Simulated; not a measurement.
## Re(0001) / 5.0 Å / 1 layer Zn(0001) / 5.0 Å / Re(0001): current against voltage

How does Re(0001) / 5.0 Å / 1 layer Zn(0001) / 5.0 Å / Re(0001) conduct as the bias rises, and where does the voltage fall?

Calculated with an electronic-structure code; plane-wave DFT, PBE, PAW files; density and current solved under bias between two reservoirs (Landauer), atoms on ideal sites; PAW set soft_1.

### 1. The structure

The cell holds 23 atoms: 22 Re and 1 Zn. Its edges and angles: a = 2.761 Å, b = 2.761 Å, c = 68.582 Å, α = 90.0°, β = 90.0°, γ = 120.0°. It derives from Re and Zn. Regions: left lead, 11 atoms (11 Re); right lead, 11 atoms (11 Re); film, 1 atom (1 Zn). Vacuum lies along c.

### 2. With a voltage probe of 50 meV

The density is solved on a 8×8 mesh with one point along the slab's normal, since vacuum closes the cell; the transmission takes a finer 16×16 mesh, because tunnelling weighs small parts of the zone. The current is taken at 300 K, and the energy step of 0.036 eV resolves that Fermi function; the density is filled with the wider smearing of 0.1 eV, which the coarser mesh needs. The outer part of each lead acts as a reservoir. The middle film gets a voltage probe: a level width of 0.05 eV and a Fermi level of its own, at which no net current enters it.

Input file input.yaml:

```yaml
crystal:
  lattice:
    - [2.7608, 0.0, 0.0]
    - [-1.3804, 2.3909229348, 0.0]
    - [0.0, 0.0, 68.582]
  atoms:
    - { symbol: Re, position: [0.3333333333, 0.6666666667, 0.1020675979] }
    - { symbol: Re, position: [0.6666666667, 0.3333333333, 0.1345702954] }
    - { symbol: Re, position: [0.3333333333, 0.6666666667, 0.1670729929] }
    - { symbol: Re, position: [0.6666666667, 0.3333333333, 0.1995756904] }
    - { symbol: Re, position: [0.3333333333, 0.6666666667, 0.2320783879] }
    - { symbol: Re, position: [0.6666666667, 0.3333333333, 0.2645810854] }
    - { symbol: Re, position: [0.3333333333, 0.6666666667, 0.2970837829] }
    - { symbol: Re, position: [0.6666666667, 0.3333333333, 0.3295864804] }
    - { symbol: Re, position: [0.3333333333, 0.6666666667, 0.3620891779] }
    - { symbol: Re, position: [0.6666666667, 0.3333333333, 0.3945918754] }
    - { symbol: Re, position: [0.3333333333, 0.6666666667, 0.4270945729] }
    - { symbol: Zn, position: [0.6666666667, 0.3333333333, 0.5] }
    - { symbol: Re, position: [0.3333333333, 0.6666666667, 0.5729054271] }
    - { symbol: Re, position: [0.6666666667, 0.3333333333, 0.6054081246] }
    - { symbol: Re, position: [0.3333333333, 0.6666666667, 0.6379108221] }
    - { symbol: Re, position: [0.6666666667, 0.3333333333, 0.6704135196] }
    - { symbol: Re, position: [0.3333333333, 0.6666666667, 0.7029162171] }
    - { symbol: Re, position: [0.6666666667, 0.3333333333, 0.7354189146] }
    - { symbol: Re, position: [0.3333333333, 0.6666666667, 0.7679216121] }
    - { symbol: Re, position: [0.6666666667, 0.3333333333, 0.8004243096] }
    - { symbol: Re, position: [0.3333333333, 0.6666666667, 0.8329270071] }
    - { symbol: Re, position: [0.6666666667, 0.3333333333, 0.8654297046] }
    - { symbol: Re, position: [0.3333333333, 0.6666666667, 0.8979324021] }
kpoints:
  mp_grid: { grid: [8, 8, 1] }
hamiltonian:
  xc: pbe
  pseudopotentials: { kind: paw, paw: { folder: soft_1 } }
scf:
  occupations: { method: fermi_dirac, width: 0.1 }
  max_iter: 80
output:
  current_voltage:
    leads: [[4, 6], [16, 18]]
    bias: [0.5]
    kmesh: [16, 16]
    de: 0.036
    electrode_ends: [10, 12]
    voltage_probe: { sites: [11, 11], broadening: 0.05 }
  write_potential: true
  write_density: true
  volumetric_format: npy
```

Launch:

```bash
dft run input.yaml --threads 4 --pin off --max-ram 15360MiB --backend cpu --events-out ev --progress --plain --runs-dir out
```

Numbers of over 12 decimals in the logs are rounded to 6 here.

Log:

```text
Engine: dft, aarch64-unknown-linux-gnu
Pseudopotentials: kind: paw
Pseudopotential: Re, paw, valence charge 15, recommended cutoff 420 eV (normal), soft_1/Re.paw
Pseudopotential: Zn, paw, valence charge 12, recommended cutoff 420 eV (normal), soft_1/Zn.paw
Functional definition: PBE
  parameter kappa = 0.804
  parameter beta = 0.066725
  exchange = pbe_x(kappa = kappa, mu = beta*pi^2/3)
  correlation = pbe_c(beta = beta)
Crystal: 23 atoms, lattice volume = 452.700 Å³
Basis set: ecut = 420 eV, 8827 PW (Γ)
Bands: 206, of which v1, the nominal top of the filled ones, is band 171 counted from 1 (170 counted from 0)
Symmetry: 12 space group operations
Space group: P-6m2 (ITA 187), of the structure as read, at distance tolerance 7.7e-5 Å
k-points: 10 of 64 (time reversal used)
Non-local potential: Re, projectors of the file, l = 0: 3, l = 1: 2, l = 2: 2, l = 3: 1
Non-local potential: Zn, projectors of the file, l = 0: 2, l = 1: 2, l = 2: 3, l = 3: 1
PAW form: soft (Blöchl's): semilocal exchange-correlation on the pseudo side does not see the compensation charge
PAW one-centre angular grid: Re, 590 points (default); XC on 64 Gauss nodes
PAW one-centre angular grid: Zn, 590 points (default); XC on 64 Gauss nodes
Initial wavefunctions: pseudopotential atomic-orbital guess
Functional: x = pbe(κ = 0.804, μ = 0.219515), c = pbe(β = 0.066725)
SCF iter   1: F=—  HF=-242447.788118 eV  |F-HF|=—  |Δ(HF+E_count)|=         —  Δρ=5.69e-2  dr2=4.06e2  ethr=3.10e-3  ⟨swp⟩=7.9  Hψ=8728  notcnv=0  defer=9
preconditioner: auto → LDOS  [metal: Δε(μ)=0.031 eV  Ē_g=5.690 eV  σ=0.100 eV  W_gap=0.08  n_scr=56 (ndim 8)  ℏωp=22.5 eV  f_vac=0.207  D(μ)=13.99/eV (n_scr^D=50)  β→1.0]
SCF iter   2: F=—  HF=-242445.536564 eV  |F-HF|=—  |Δ(HF+E_count)|=    2.25e0  Δρ=4.45e-2  dr2=4.75e2  ethr=3.10e-3  ⟨swp⟩=5.4  Hψ=5614  notcnv=0  defer=67
SCF iter   3: F=—  HF=-242438.830157 eV  |F-HF|=—  |Δ(HF+E_count)|=    6.71e0  Δρ=8.29e-3  dr2=4.21e0  ethr=3.10e-3  ⟨swp⟩=4.6  Hψ=4337  notcnv=0  defer=61
SCF iter   4: F=—  HF=-242438.813613 eV  |F-HF|=—  |Δ(HF+E_count)|=   1.65e-2  Δρ=4.24e-3  dr2=7.65e-1  ethr=1.23e-3  ⟨swp⟩=2.0  Hψ=3412  notcnv=0  defer=63
SCF iter   5: F=—  HF=-242438.792326 eV  |F-HF|=—  |Δ(HF+E_count)|=   2.13e-2  Δρ=3.69e-3  dr2=2.59e-1  ethr=2.24e-4  ⟨swp⟩=2.9  Hψ=2878  notcnv=0  defer=65
SCF iter   6: F=—  HF=-242438.775075 eV  |F-HF|=—  |Δ(HF+E_count)|=   1.73e-2  Δρ=1.10e-3  dr2=1.15e-1  ethr=7.58e-5  ⟨swp⟩=3.0  Hψ=3144  notcnv=0  defer=62
SCF iter   7: F=—  HF=-242438.771341 eV  |F-HF|=—  |Δ(HF+E_count)|=   3.73e-3  Δρ=2.88e-4  dr2=2.17e-2  ethr=3.37e-5  ⟨swp⟩=2.2  Hψ=2805  notcnv=0  defer=63
SCF iter   8: F=—  HF=-242438.771038 eV  |F-HF|=—  |Δ(HF+E_count)|=   3.03e-4  Δρ=1.26e-4  dr2=5.49e-3  ethr=6.34e-6  ⟨swp⟩=1.4  Hψ=2528  notcnv=0  defer=63
SCF iter   9: F=—  HF=-242438.770973 eV  |F-HF|=—  |Δ(HF+E_count)|=   6.58e-5  Δρ=3.34e-5  dr2=3.14e-4  ethr=1.60e-6  ⟨swp⟩=1.5  Hψ=2171  notcnv=0  defer=63
SCF iter  10: F=—  HF=-242438.770979 eV  |F-HF|=—  |Δ(HF+E_count)|=   6.65e-6  Δρ=1.47e-5  dr2=5.10e-6  ethr=9.19e-8  ⟨swp⟩=2.0  Hψ=2489  notcnv=0  defer=63
SCF iter  11: F=—  HF=-242438.771519 eV  |F-HF|=—  |Δ(HF+E_count)|=   5.40e-4  Δρ=4.54e-6  dr2=3.84e-7  ethr=1.49e-9  ⟨swp⟩=2.9  Hψ=3465  notcnv=0  defer=63
SCF iter  12: F=-242438.771519 eV  HF=-242438.771519 eV  |F-HF|=1.75e-8  |Δ(HF+E_count)|=   1.10e-8  Δρ=1.44e-6  dr2=2.61e-8  ethr=2.92e-11  ⟨swp⟩=11.4  Hψ=7361  notcnv=0
SCF 1 converged in 12 iterations: F = -242438.771519 eV  dr2 = 2.61e-8
  greatest PAW one-centre occupation: 1.000 electrons in one spin orbital (limit 2), on the Re atom at site 16 (counted from 0), in its partial waves of l = 0
bias +0 V, iteration  1: dr2 2.30e-1 eV, mean Fermi level 16.4616 eV
bias +0 V, iteration  2: dr2 1.69e-3 eV, mean Fermi level 16.4611 eV
bias +0 V, iteration  3: dr2 8.75e-4 eV, mean Fermi level 16.4619 eV
bias +0 V, iteration  4: dr2 2.97e-5 eV, mean Fermi level 16.4621 eV
bias +0 V, iteration  5: dr2 2.03e-6 eV, mean Fermi level 16.4623 eV
bias +0 V, iteration  6: dr2 2.64e-7 eV, mean Fermi level 16.4624 eV
bias +0 V, iteration  7: dr2 3.43e-8 eV, mean Fermi level 16.4624 eV
transmission: 144 of 1440 steps passed
transmission: 288 of 1440 steps passed
[...]
transmission: 1440 of 1440 steps passed
bias +0.5 V, iteration  1: dr2 6.71e2 eV, mean Fermi level 16.4723 eV
bias +0.5 V, iteration  2: dr2 1.79e2 eV, mean Fermi level 16.4608 eV
bias +0.5 V, iteration  3: dr2 9.31e-1 eV, mean Fermi level 16.4648 eV
bias +0.5 V, iteration  4: dr2 2.93e-2 eV, mean Fermi level 16.4634 eV
bias +0.5 V, iteration  5: dr2 1.10e-3 eV, mean Fermi level 16.4631 eV
bias +0.5 V, iteration  6: dr2 7.58e-5 eV, mean Fermi level 16.4628 eV
bias +0.5 V, iteration  7: dr2 1.98e-5 eV, mean Fermi level 16.4628 eV
bias +0.5 V, iteration  8: dr2 1.57e-7 eV, mean Fermi level 16.4628 eV
bias +0.5 V, iteration  9: dr2 7.61e-8 eV, mean Fermi level 16.4628 eV
transmission: 144 of 1440 steps passed
transmission: 288 of 1440 steps passed
[...]
transmission: 1440 of 1440 steps passed
bias +0.5 V, iteration  1: dr2 3.99e-3 eV, mean Fermi level 16.4623 eV
bias +0.5 V, iteration  2: dr2 3.47e-4 eV, mean Fermi level 16.4614 eV
bias +0.5 V, iteration  3: dr2 3.37e-5 eV, mean Fermi level 16.4611 eV
bias +0.5 V, iteration  4: dr2 1.02e-5 eV, mean Fermi level 16.4610 eV
bias +0.5 V, iteration  5: dr2 1.31e-6 eV, mean Fermi level 16.4610 eV
bias +0.5 V, iteration  6: dr2 6.31e-8 eV, mean Fermi level 16.4610 eV
transmission: 144 of 1440 steps passed
transmission: 288 of 1440 steps passed
[...]
transmission: 1440 of 1440 steps passed
bias +0.5 V, iteration  1: dr2 1.19e-3 eV, mean Fermi level 16.4613 eV
bias +0.5 V, iteration  2: dr2 2.25e-4 eV, mean Fermi level 16.4618 eV
bias +0.5 V, iteration  3: dr2 1.82e-5 eV, mean Fermi level 16.4621 eV
bias +0.5 V, iteration  4: dr2 4.03e-6 eV, mean Fermi level 16.4621 eV
bias +0.5 V, iteration  5: dr2 2.27e-7 eV, mean Fermi level 16.4621 eV
bias +0.5 V, iteration  6: dr2 1.38e-8 eV, mean Fermi level 16.4621 eV
transmission: 144 of 1440 steps passed
transmission: 288 of 1440 steps passed
[...]
transmission: 1440 of 1440 steps passed
WARN: The output density's exchange-correlation potential varies sharply where the density is thin. Do not read a vacuum level from v_tot or v_xc, or from such a field of the output density. On a cell that repeats whose density bears no net charge and no dipole along the vacuum's axis use v_es (v_loc + v_h of the components); under efield.dipole_correction with no amplitude use v_es + v_field, which holds any externa [...]
SCF converged after 12 iterations
Free energy (F): -242438.771519 eV
Harris-Foulkes:  -242438.771519 eV  (|F-HF|=1.75e-8)
Internal energy: -242438.076363 eV  (E = F + TS)
E sigma→0 (E₀):  -242438.423941 eV
Entropy (-TS):   -0.695156 eV (-30.224 meV/atom)
Fermi energy:    16.454959 eV
--- Per-component energies (eV) ---
  E_band       = -3945.342573
  E_kinetic    = 11635.936108
  E_local      = -414557.776987  (includes V_loc(G=0)·N_el)
  E_nonlocal   = 2584.419147
  E_hartree    = 203282.468931
  E_xc         = -7913.992517
  E_vxc        = -6421.317973  (∫ρ·V_xc dr)
  E_paw        = -193397.420458  (= ΣΔE_a)
  E_vpaw       = -3751.488466  (= ΣTr[D̂ρ^β])
  E_aug_tail   = 0.000866  (compensation charges beyond the density's cutoff)
  E_ewald      = 155928.288546
  E_smearing   = -0.695156  (= −TS)
  E_closure    = 0.000000  (closes the sum)
  Σ components = -242438.771519   (vs F -242438.771519, Δ=0.00e0)
--- Band table (eV; the first three rows and the last of 10) ---
  k-point 0: bands = [... 167 lower, 15.3826, 15.3826, 15.4759, 15.5264, 15.5264, 15.5264, 15.5264, 15.6619, ... 31 higher]
  k-point 1: bands = [... 167 lower, 15.5188, 15.5188, 15.5288, 15.6279, 15.6674, 15.6762, 15.6762, 15.7379, ... 31 higher]
  k-point 2: bands = [... 167 lower, 15.8071, 16.0600, 16.0600, 16.3379, 16.3379, 16.6343, 16.6343, 16.6923, ... 31 higher]
  k-point 9: bands = [... 167 lower, 16.4036, 16.4037, 16.6070, 16.6070, 16.9861, 16.9864, 17.3655, 17.5790, ... 31 higher]
--- Current–voltage curve ---
  leads      : [4, 6] from 7.00 to 29.29 and [16, 18] from 39.29 to 61.58 Å, reservoirs outside 21.19 and 47.40
  electrodes : end at 29.29 and 39.29 Å
  density    : 309 bands, filled at a thermal energy of 1.000e-1 eV; current at 300 K
  bias (V)   current (A)   every other point   every other energy   edges, levels   drop (V)   electrons moved   misfit (meV)   iterations
        +0      0.0000e0            0.0000e0             0.0000e0        0.0000e0     +0.000            0.00e0          100.0   7
      +0.5     1.0077e-6           8.9908e-7            1.0081e-6       7.7089e-9     +0.480           2.93e-3          101.7   21
  At 0 V the conductance is 2.6650e-6 S, 4.0373e13 S/m².
```

Elapsed: 12 min, on 4 threads of Arm Neoverse V1, shared host; peak memory 3.5 GiB.

Reading the cycles: dr2 is the Hartree energy of the density residual (eV), the measure of convergence; HF is the Harris–Foulkes estimate of the energy, which meets the free energy F at convergence.

Numbers from this step:

| Property | Result |
| --- | --- |
| free energy | -242438.7715 eV |
| energy at zero smearing | -242438.4239 eV |
| Fermi energy | 16.45 eV |
| conductance at 0 V | 4.04e13 S/m² |
| conductance at 0 V per cell | 0.03439 G₀ |
| current at 0.5 V | 1.01e-6 A |
| voltage drop at 0.5 V | 0.4797 V |
| cell area | 6.601 Å² |
| I/V at the lowest positive bias, per cell | 0.02601 G₀ |

Cell area 6.601 Å². Current through one cell, I against bias:

| bias (V) | current through one cell, I (μA) |
| --- | --- |
| 0.000 | 0 |
| 0.500 | 1.01 |

Curves for up to five of the biases; the window between the two Fermi levels is ±V/2. Transmission per spin, zone mean against energy, zero at the mean Fermi level; read off at these points:

```
energy (eV)     0 V    0.5 V
     -0.540       -   0.0318
     -0.504       -   0.0295
     -0.468       -   0.0300
     -0.432       -   0.0308
     -0.396       -   0.0288
     -0.360       -   0.0111
     -0.324       -   0.0199
     -0.288  0.0385  0.00811
     -0.252  0.0299  0.00680
     -0.216  0.0288   0.0219
     -0.180  0.0334   0.0142
     -0.144  0.0515  0.00970
     -0.108  0.0402  0.00905
     -0.072  0.0547  0.00790
     -0.036  0.0117  0.00844
      0.000  0.0264   0.0108
      0.036  0.0391   0.0342
      0.072  0.0366   0.0349
      0.108  0.0381   0.0360
      0.144  0.0432   0.0351
      0.180  0.0501   0.0243
      0.216  0.0543   0.0250
      0.252  0.0864   0.0453
      0.288  0.0867   0.0616
      0.324       -   0.0559
      0.360       -   0.0555
      0.396       -   0.0562
      0.432       -   0.0580
      0.468       -   0.0653
      0.504       -   0.0792
      0.540       -   0.0791
```

Table of open channels of the leads at 0 V, zone mean by energy, zero at the Fermi level:

| energy (eV) | channels left | channels right |
| --- | --- | --- |
| -0.288 | 1.40 | 1.40 |
| -0.252 | 1.38 | 1.38 |
| -0.216 | 1.47 | 1.47 |
| -0.180 | 1.42 | 1.42 |
| -0.144 | 1.45 | 1.45 |
| -0.108 | 1.33 | 1.33 |
| -0.072 | 1.26 | 1.26 |
| -0.036 | 1.26 | 1.26 |
| 0.000 | 1.23 | 1.23 |
| 0.036 | 1.28 | 1.28 |
| 0.072 | 1.30 | 1.30 |
| 0.108 | 1.21 | 1.21 |
| 0.144 | 1.21 | 1.21 |
| 0.180 | 1.21 | 1.21 |
| 0.216 | 1.27 | 1.27 |
| 0.252 | 1.29 | 1.29 |
| 0.288 | 1.29 | 1.29 |

The Hartree potential energy less that at 0 V, planar mean, 0.5 V by z:

```
z (Å)  Hartree potential energy less that at 0 V, planar mean, 0.5 V (eV)
  2.5                                                               0.120
  5.0                                                               0.233
  7.5                                                               0.249
 10.0                                                               0.250
 12.5                                                               0.249
 15.0                                                               0.247
 17.5                                                               0.243
 20.0                                                               0.243
 22.5                                                               0.238
 25.0                                                               0.240
 27.5                                                               0.235
 30.0                                                               0.229
 32.5                                                              0.0868
 35.0                                                              0.0171
 37.5                                                              -0.189
 40.0                                                              -0.236
 42.5                                                              -0.235
 45.0                                                              -0.238
 47.5                                                              -0.241
 50.0                                                              -0.244
 52.5                                                              -0.247
 55.0                                                              -0.249
 57.5                                                              -0.250
 60.0                                                              -0.250
 62.5                                                              -0.251
 65.0                                                              -0.176
 67.5                                                             -0.0550
```

The biased cycles converged, and the potential of a lead differs from one period to the next by at most 102 meV, more than the few hundredths of an eV wanted.

By hand: at 0.5 V the transmission averages 0.0209 per spin between −V/2 and V/2, so I ≈ G0 T V = 7.748×10⁻⁵ S × 0.0209 × 0.5 V = 8.1e-7 A, against 1.0e-6 A from the program's sum. The listed transmission is the coherent part alone; the rest of the current passes by way of the voltage probe.

[end of part 1 of 2]

[Logs are printed without paths, hosts, clocks, repeated set-up lines and the standing remarks that a program may print on its own settings, such as how far it seeks lower states.]

[Hosts, paths, dates, database ids (printed as entryN), source tags and the programs' standing remarks are cut or masked in the printed files.]
